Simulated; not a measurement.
# The puckered SnS bilayer (AB) between two gates, part 3 of 3

How do the bands of the puckered SnS bilayer (AB) follow a displacement field between two gates?

Plane-wave DFT, PBE-D3(BJ), built-in PAW.

So far, gap along the path (eV): step 3 (gated layer, displacement field 0, start network) 1.18; step 4 (displacement field 0.905 V/nm) 1.18; step 5 (displacement field 1.81 V/nm) 1.17; step 6 (displacement field 2.71 V/nm) 1.16.

## Step 7: Gated layer, displacement field 3.62 V/nm

input.yaml reads:

```yaml
crystal:
  lattice:
    - [4.1783794672, 0.0, 0.0]
    - [0.0, 4.0418279407, 0.0]
    - [0.0, 0.0, 46.8380209556]
  atoms:
    - { symbol: Sn, position: [0.0292678552, 0.0, 0.4088558741] }
    - { symbol: S, position: [0.4669855454, 0.5, 0.4156443626] }
    - { symbol: S, position: [0.9677864851, 0.0, 0.4639570148] }
    - { symbol: Sn, position: [0.5359601143, 0.5, 0.4708309257] }
    - { symbol: Sn, position: [0.0359601143, 0.5, 0.5291690743] }
    - { symbol: S, position: [0.4677864851, 0.0, 0.5360429852] }
    - { symbol: S, position: [0.9669855454, 0.5, 0.5843556374] }
    - { symbol: Sn, position: [0.5292678552, 0.0, 0.5911441259] }
  periodic: [true, true, false]
  symmetry: { detect: true }
kpoints:
  mp_grid: { grid: [18, 18, 1] }
  band_path:
    path:
      - [0, 0, 0]
      - [0.5, 0, 0]
      - [0.5, 0.5, 0]
      - [0, 0, 0]
      - [0, 0.5, 0]
      - [0.5, 0.5, 0]
    npoints: 16
hamiltonian:
  xc: pbe
  dispersion: d3bj
scf:
  occupations: { method: fermi_dirac, width: 0.02585 }
  convergence: { dr2_threshold: 1.0e-10 }
output:
  forces: true
  eigenvalues: true
  dos: { projected: true, e_range: [-3, 3], de: 0.01 }
  write_potential: true
  write_density: true
  volumetric_format: npy
  elf: true
external_charges:
  - { charge: 0, barrier: 10, axis: 3, height: 31.188, sigma: 0.25 }
  - { charge: -0.033777, axis: 3, height: 32.688, sigma: 0.5 }
  - { charge: 0, barrier: 10, axis: 3, height: 15.65, sigma: 0.25 }
  - { charge: 0.033777, axis: 3, height: 14.15, sigma: 0.5 }
```

Command:

```
dft run input.yaml --threads 4 --pin off --max-ram 8192MiB --backend cpu --events-out ev --progress --plain --runs-dir out
```

Numbers of over 12 decimals in the logs are rounded to 6 here.

The program printed:

```text
[...]
Crystal: 8 atoms, lattice volume = 791.014 Å³
Basis set: ecut = 420 eV, 15437 PW (Γ), exchange–correlation on 60×60×640 points (8 copies of the dense FFT grid, shifted against one another)
Bands: 48, of which v1, the nominal top of the filled ones, is band 40 counted from 1 (39 counted from 0)
Symmetry: 2 space group operations
k-points: 100 of 324 (time reversal used)
[...]
--- Band table (eV; the first three rows and the last of 100) ---
  k-point 0: bands = [... 36 lower, -6.2579, -6.2495, -4.8295, -4.6613, -3.2306, -1.6360, -1.2308, -0.9917, ... 4 higher]
  k-point 1: bands = [... 36 lower, -6.2564, -6.1341, -4.8423, -4.6788, -3.2056, -1.6240, -1.1840, -0.9436, ... 4 higher]
  k-point 2: bands = [... 36 lower, -6.1290, -5.9112, -4.8894, -4.7283, -3.1286, -1.5964, -1.1523, -1.0067, ... 4 higher]
  k-point 99: bands = [... 36 lower, -6.2791, -6.1601, -6.1060, -6.0316, -1.4082, -1.3355, -1.1706, -0.9275, ... 4 higher]
[key lines of the parts left out:]
SCF converged after 17 iterations
Free energy (F): -27710.685847 eV
Fermi energy:    -3.815637 eV
```

It took 2.6 min on 4 threads of Intel Xeon Platinum 8488C (Sapphire Rapids), shared host; peak memory 3.4 GiB.

Running mean over a fixed 2.8 Å (it still follows the layers) of the planar mean; beyond a gate it holds the 10 eV model barrier. The electron's electrostatic potential energy less the Fermi level by z:

z (Å), electron's electrostatic potential energy less the Fermi level (eV) and a bar from the least value:
```
        4       12.4 #########################
        5       12.4 #########################
        6       12.4 #########################
        7       12.4 #########################
        8       12.4 #########################
        9       12.4 #########################
       10       12.4 #########################
       11       12.4 #########################
       12       12.4 #########################
       13       12.4 #########################
       14       12.4 #########################
       15       10.1 ######################
       16        6.7 ################
       17        3.2 ###########
       18        0.1 ######
       19       -2.7 ##
       20       -3.3 
       21       -3.6 
       22       -2.8 #
       23       -1.8 ###
       24       -2.1 ###
       25       -2.8 #
       26       -3.6 
       27       -2.9 #
       28       -2.2 ##
       29        1.2 ########
       30        4.7 #############
       31        8.9 ####################
       32       12.9 ##########################
       33       15.1 ##############################
       34       15.2 ##############################
       35       15.3 ##############################
       36       15.3 ##############################
       37       15.3 ##############################
       38       15.3 ##############################
       39       15.3 ##############################
       40       15.3 ##############################
       41       15.3 ##############################
       42       15.3 ##############################
       43       15.3 ##############################
```

The gap, the smaller of path and mesh, is 1.150 eV.

## Step 8: Gated layer, displacement field -1.81 V/nm

input.yaml, as its differences from that of step 7:

```diff
@@ -43,4 +43,4 @@
   - { charge: 0, barrier: 10, axis: 3, height: 31.188, sigma: 0.25 }
-  - { charge: -0.033777, axis: 3, height: 32.688, sigma: 0.5 }
+  - { charge: 0.016888, axis: 3, height: 32.688, sigma: 0.5 }
   - { charge: 0, barrier: 10, axis: 3, height: 15.65, sigma: 0.25 }
-  - { charge: 0.033777, axis: 3, height: 14.15, sigma: 0.5 }
+  - { charge: -0.016888, axis: 3, height: 14.15, sigma: 0.5 }
```

The program printed:

```text
[...]
Crystal: 8 atoms, lattice volume = 791.014 Å³
Basis set: ecut = 420 eV, 15437 PW (Γ), exchange–correlation on 60×60×640 points (8 copies of the dense FFT grid, shifted against one another)
Bands: 48, of which v1, the nominal top of the filled ones, is band 40 counted from 1 (39 counted from 0)
Symmetry: 2 space group operations
k-points: 100 of 324 (time reversal used)
[...]
--- Band table (eV; the first three rows and the last of 100) ---
  k-point 0: bands = [... 36 lower, -6.2716, -6.2692, -4.7861, -4.6913, -3.2128, -1.6242, -1.2132, -0.9923, ... 4 higher]
  k-point 1: bands = [... 36 lower, -6.2591, -6.1493, -4.7972, -4.7106, -3.1879, -1.6118, -1.1675, -0.9417, ... 4 higher]
  k-point 2: bands = [... 36 lower, -6.1017, -5.9265, -4.8438, -4.7607, -3.1112, -1.5821, -1.1359, -1.0131, ... 4 higher]
  k-point 99: bands = [... 36 lower, -6.2296, -6.1429, -6.1219, -6.0575, -1.3824, -1.3461, -1.1005, -0.9787, ... 4 higher]
[key lines of the parts left out:]
SCF converged after 17 iterations
Free energy (F): -27710.719723 eV
Fermi energy:    -3.810320 eV
```

The job ended after 3 min (4 threads; peak memory 3.4 GiB).

The gap, the smaller of path and mesh, is 1.174 eV.

## Step 9: The series together

This step: plane-wave DFT, PBE-D3(BJ), built-in PAW; response to a displacement field between two gates.

The potential behind each gate is read from every run and counted from the uncharged case.

This step gave:

```yaml
electrostatic_distance_between_the_gates: 7.954 Å
geometric_distance_between_the_gates: 18.54 Å
```

Electron's potential behind the upper gate less behind the lower, less the value without field. Step of the electron's potential energy between the gates against displacement field D/eps0:

| displacement field D/eps0 (V/nm) | step of the electron's potential energy between the gates (eV) |
| --- | --- |
| -1.81 | -1.44 |
| 0.00 | 0 |
| 0.90 | 0.720 |
| 1.81 | 1.44 |
| 2.71 | 2.16 |
| 3.62 | 2.88 |

The smaller of the gaps on the path and on the k-mesh, counted as 0 under 0.03 eV. Gap against displacement field D/eps0:

| displacement field D/eps0 (V/nm) | gap (eV) |
| --- | --- |
| -1.81 | 1.17 |
| 0.00 | 1.18 |
| 0.90 | 1.18 |
| 1.81 | 1.17 |
| 2.71 | 1.16 |
| 3.62 | 1.15 |

By hand: 3.62 V/nm over the 18.54 Å between the sheets would give 6.71 V in vacuum; the run has 2.88 V, as over 7.95 Å.

## Step 10: The same run with other settings

This step: plane-wave DFT, PBE-D3(BJ), built-in PAW.

A run with a changed input: it repeats the earlier run at 0.905 V/nm with basis.xc_grid to 3, kpoints.mp_grid.shift to [0.5, 0.5, 0.0] and kpoints.mp_grid.grid from [18, 18, 1] to [6, 6, 1].

input.yaml, as its differences from that of step 8:

```diff
@@ -17,3 +17,3 @@
 kpoints:
-  mp_grid: { grid: [18, 18, 1] }
+  mp_grid: { grid: [6, 6, 1], shift: [0.5, 0.5, 0.0] }
   band_path:
@@ -36,3 +36,2 @@
   eigenvalues: true
-  dos: { projected: true, e_range: [-3, 3], de: 0.01 }
   write_potential: true
@@ -40,7 +39,8 @@
   volumetric_format: npy
-  elf: true
 external_charges:
   - { charge: 0, barrier: 10, axis: 3, height: 31.188, sigma: 0.25 }
-  - { charge: 0.016888, axis: 3, height: 32.688, sigma: 0.5 }
+  - { charge: -0.008444, axis: 3, height: 32.688, sigma: 0.5 }
   - { charge: 0, barrier: 10, axis: 3, height: 15.65, sigma: 0.25 }
-  - { charge: -0.016888, axis: 3, height: 14.15, sigma: 0.5 }
+  - { charge: 0.008444, axis: 3, height: 14.15, sigma: 0.5 }
+basis:
+  xc_grid: 3
```

The program printed:

```text
[...]
Crystal: 8 atoms, lattice volume = 791.014 Å³
Basis set: ecut = 420 eV, 15437 PW (Γ), exchange–correlation on 90×90×960 points (27 copies of the dense FFT grid, shifted against one another)
Bands: 48, of which v1, the nominal top of the filled ones, is band 40 counted from 1 (39 counted from 0)
Symmetry: 2 space group operations
k-points: 9 of 36 (time reversal used)
[...]
SCF iter   1: F=—  HF=-27712.274837 eV  |F-HF|=—  |Δ(HF+E_count)|=         —  Δρ=1.81e-2  dr2=5.61e0  ethr=3.10e-3  ⟨swp⟩=15.1  Hψ=3037  notcnv=0
[...]
SCF iter  17: F=-27710.727430 eV  HF=-27710.727430 eV  |F-HF|=2.55e-11  |Δ(HF+E_count)|=  1.56e-10  Δρ=5.18e-8  dr2=5.50e-11  ethr=1.00e-12  ⟨swp⟩=24.6  Hψ=3911  notcnv=0
SCF 1 converged in 17 iterations: F = -27710.727430 eV  dr2 = 5.50e-11
[...]
SCF converged after 17 iterations
Free energy (F): -27710.727430 eV
[...]
Internal energy: -27710.727430 eV  (E = F + TS)
E sigma→0 (E₀):  -27710.727430 eV
Fermi energy:    -3.894030 eV
[...]
--- Forces (eV/Å), atoms and charges each counted from 1 ---
  atom   1  Sn    -0.00069483     0.00000000     0.03973795
  atom   2  S     -0.00169282     0.00000000    -0.02544945
  atom   3  S      0.01047431     0.00000000    -0.02296767
  atom   4  Sn    -0.00573099     0.00000000     0.03055400
  atom   5  Sn    -0.00603973     0.00000000     0.01763991
  atom   6  S      0.00307762     0.00000000    -0.02444951
  atom   7  S      0.00598435     0.00000000    -0.02181661
  atom   8  Sn    -0.00537800     0.00000000     0.00858488
  external charge   1     0.00000000     0.00000000     0.01550987
  external charge   2     0.00000000     0.00000000    -0.00038236
  external charge   3     0.00000000     0.00000000    -0.01734257
  external charge   4     0.00000000     0.00000000     0.00038154
  max |Σ_I F_I| component, the external charges' with the atoms': 8.18e-8 eV/Å
--- Band table (eV; the first three rows and the last of 9) ---
  k-point 0: bands = [... 36 lower, -5.8776, -5.7712, -4.8272, -4.7811, -3.0771, -1.6192, -1.3442, -0.9616, ... 4 higher]
  k-point 1: bands = [... 36 lower, -5.1897, -5.1574, -5.1151, -4.8763, -2.6175, -2.3123, -2.2811, -1.6301, ... 4 higher]
  k-point 2: bands = [... 36 lower, -5.3087, -5.0755, -4.9750, -4.8005, -2.8265, -2.6947, -2.5223, -2.4231, ... 4 higher]
  k-point 8: bands = [... 36 lower, -6.4844, -6.0724, -5.9842, -5.9558, -1.8932, -1.1533, -1.0791, -0.9690, ... 4 higher]
```

Wall time 45 s (4 threads); peak memory 2.4 GiB; 2.9 min of CPU time.

| quantity | this run | earlier run | difference |
| --- | --- | --- | --- |
| gap along the path (eV) | 1.179 | 1.180 | -6.0e-4 |
| smallest direct gap along the path (eV) | 1.180 | 1.180 | 8.1e-5 |
| gap on the k-mesh (eV) | 1.642 | 1.189 | 0.45 |
| potential beyond the upper barrier and gate, less the barrier, from the Fermi level (eV) | 4.254 | 4.169 | 0.085 |

What moves beyond 0.01 in its unit (for the dipole 0.5 % and 5e-5 e·Å): gap on the k-mesh (+0.453 eV) and potential beyond the upper barrier and gate, less the barrier, from the Fermi level (+0.0851 eV).

The change shows in the results, which are not taken further.

## Step 11: The same run with other settings

Another changed input: it repeats the earlier run at 0.905 V/nm with scf.occupations.width from 0.02585 removed, scf.occupations.method from fermi_dirac to tetrahedron_uncorrected and scf.mixing.preconditioner to kerker.

input.yaml, as its differences from that of step 10:

```diff
@@ -17,3 +17,3 @@
 kpoints:
-  mp_grid: { grid: [6, 6, 1], shift: [0.5, 0.5, 0.0] }
+  mp_grid: { grid: [18, 18, 1] }
   band_path:
@@ -31,4 +31,5 @@
 scf:
-  occupations: { method: fermi_dirac, width: 0.02585 }
+  occupations: { method: tetrahedron_uncorrected }
   convergence: { dr2_threshold: 1.0e-10 }
+  mixing: { preconditioner: kerker }
 output:
@@ -44,3 +45 @@
   - { charge: 0.008444, axis: 3, height: 14.15, sigma: 0.5 }
-basis:
-  xc_grid: 3
```

The program printed:

```text
[...]
Crystal: 8 atoms, lattice volume = 791.014 Å³
Basis set: ecut = 420 eV, 15437 PW (Γ), exchange–correlation on 60×60×640 points (8 copies of the dense FFT grid, shifted against one another)
Bands: 48, of which v1, the nominal top of the filled ones, is band 40 counted from 1 (39 counted from 0)
Symmetry: 2 space group operations
k-points: 100 of 324 (time reversal used)
[...]
SCF iter   1: F=—  HF=-27712.273614 eV  |F-HF|=—  |Δ(HF+E_count)|=         —  Δρ=1.81e-2  dr2=5.61e0  ethr=3.10e-3  ⟨swp⟩=13.9  Hψ=33091  notcnv=0
[...]
SCF iter  57: F=-27710.728193 eV  HF=-27710.728154 eV  |F-HF|=3.88e-5  |Δ(HF+E_count)|=   1.56e-6  Δρ=3.04e-6  dr2=3.18e-11  ethr=1.00e-12  ⟨swp⟩=9.5  Hψ=49421  notcnv=0
SCF 1 converged in 57 iterations: F = -27710.728193 eV  dr2 = 3.18e-11
[...]
SCF converged after 57 iterations
Free energy (F): -27710.728193 eV
[...]
Internal energy: -27710.728193 eV  (E = F + TS)
E sigma→0 (E₀):  -27710.728193 eV
Fermi energy:    -4.397818 eV
[...]
--- Forces (eV/Å), atoms and charges each counted from 1 ---
  atom   1  Sn     0.00074089     0.00000000     0.03985738
  atom   2  S     -0.00330595     0.00000000    -0.02595629
  atom   3  S      0.00597415     0.00000000    -0.02259610
  atom   4  Sn    -0.00106701     0.00000000     0.02691057
  atom   5  Sn    -0.00130137     0.00000000     0.02096850
  atom   6  S     -0.00153962     0.00000000    -0.02456763
  atom   7  S      0.00447365     0.00000000    -0.02103390
  atom   8  Sn    -0.00398448     0.00000000     0.00814157
  external charge   1     0.00000000     0.00000000     0.01549635
  external charge   2     0.00000000     0.00000000    -0.00038235
  external charge   3     0.00000000     0.00000000    -0.01732095
  external charge   4     0.00000000     0.00000000     0.00038154
  max |Σ_I F_I| component, the external charges' with the atoms': 1.01e-4 eV/Å
--- Band table (eV; the first three rows and the last of 100) ---
  k-point 0: bands = [... 36 lower, -6.2797, -6.2725, -4.7693, -4.7048, -3.2084, -1.6213, -1.2087, -0.9927, ... 4 higher]
  k-point 1: bands = [... 36 lower, -6.2585, -6.1540, -4.7781, -4.7265, -3.1835, -1.6088, -1.1634, -0.9415, ... 4 higher]
  k-point 2: bands = [... 36 lower, -6.0939, -5.9313, -4.8238, -4.7775, -3.1069, -1.5785, -1.1315, -1.0152, ... 4 higher]
  k-point 99: bands = [... 36 lower, -6.2064, -6.1631, -6.1043, -6.0721, -1.3715, -1.3533, -1.0678, -1.0069, ... 4 higher]
```

The job ended after 6.7 min (4 threads; peak memory 2.8 GiB).

This step gave:

| Property | Result |
| --- | --- |
| gap on the k-mesh | 1.189 eV |
| gap along the path | 1.180 eV |
| smallest direct gap along the path | 1.180 eV |
| gap, the smaller of path and mesh | 1.180 eV |
| potential beyond the upper barrier and gate, less the barrier, from the Fermi level | 4.734 eV |

Electronic bands along the path, in eV, zero at the Fermi level:

| point | band 37 | band 38 | band 39 | band 40 | band 41 | band 42 | band 43 | band 44 |
| --- | --- | --- | --- | --- | --- | --- | --- | --- |
| Γ | -1.88 | -1.87 | -0.37 | -0.31 | 1.19 | 2.78 | 3.19 | 3.41 |
| halfway | -0.99 | -0.87 | -0.52 | -0.36 | 1.68 | 1.77 | 2.69 | 2.90 |
| X | -0.69 | -0.67 | -0.26 | -0.23 | 1.62 | 1.65 | 2.03 | 2.05 |
| halfway | -1.72 | -1.70 | -1.14 | -1.12 | 2.18 | 2.19 | 3.25 | 3.26 |
| S | -1.81 | -1.77 | -1.71 | -1.67 | 3.03 | 3.04 | 3.33 | 3.39 |
| halfway | -1.34 | -1.25 | -0.48 | -0.42 | 1.69 | 2.08 | 2.63 | 2.78 |
| Γ | -1.88 | -1.87 | -0.37 | -0.31 | 1.19 | 2.78 | 3.19 | 3.41 |
| halfway | -0.88 | -0.83 | -0.80 | -0.52 | 1.72 | 2.09 | 2.42 | 2.66 |
| Y | -0.93 | -0.58 | -0.51 | -0.05 | 1.56 | 1.72 | 1.75 | 1.77 |
| halfway | -1.67 | -1.48 | -1.36 | -1.33 | 2.10 | 2.31 | 3.00 | 3.13 |
| S | -1.81 | -1.77 | -1.71 | -1.67 | 3.03 | 3.04 | 3.33 | 3.39 |

| quantity | this run | earlier run | difference |
| --- | --- | --- | --- |
| gap along the path (eV) | 1.180 | 1.180 | -3.0e-6 |
| smallest direct gap along the path (eV) | 1.180 | 1.180 | -1.6e-5 |
| gap on the k-mesh (eV) | 1.189 | 1.189 | -3.3e-6 |
| potential beyond the upper barrier and gate, less the barrier, from the Fermi level (eV) | 4.734 | 4.169 | 0.57 |

What moves beyond 0.01 in its unit (for the dipole 0.5 % and 5e-5 e·Å): potential beyond the upper barrier and gate, less the barrier, from the Fermi level (+0.565 eV).

## Step 12: What came out

| Item | Value |
| --- | --- |
| gap with uncharged gates | 1.18 eV |
| electrostatic distance between the gates | 7.95 Å |
| geometric distance between the gates | 18.5 Å |
| gap at 3.62 V/nm | 1.15 eV |

What this shows: The gap goes from 1.18 to 1.15 eV at 3.6 V/nm. The layers screen the field: the voltage is that of a vacuum gap 10.6 Å narrower than the real distance. The gates are charged sheets behind model barriers, not atoms. Gaps are the smaller of those on the path and on the mesh; band edges between these points would make them smaller still. Spin-orbit coupling is left out, which matters for the bands of elements this heavy.

[Logs are printed without paths, hosts, clocks, repeated set-up lines and the standing remarks that a program may print on its own settings, such as how far it seeks lower states.]

[Hosts, paths, dates, database ids (printed as entryN), source tags and the programs' standing remarks are cut or masked in the printed files.]

[Maps of the electrostatic potential energy from the program leave out the sawtooth potential of an applied field or a dipole correction, so their vacuum need not be flat; planar profiles and work functions include it.]
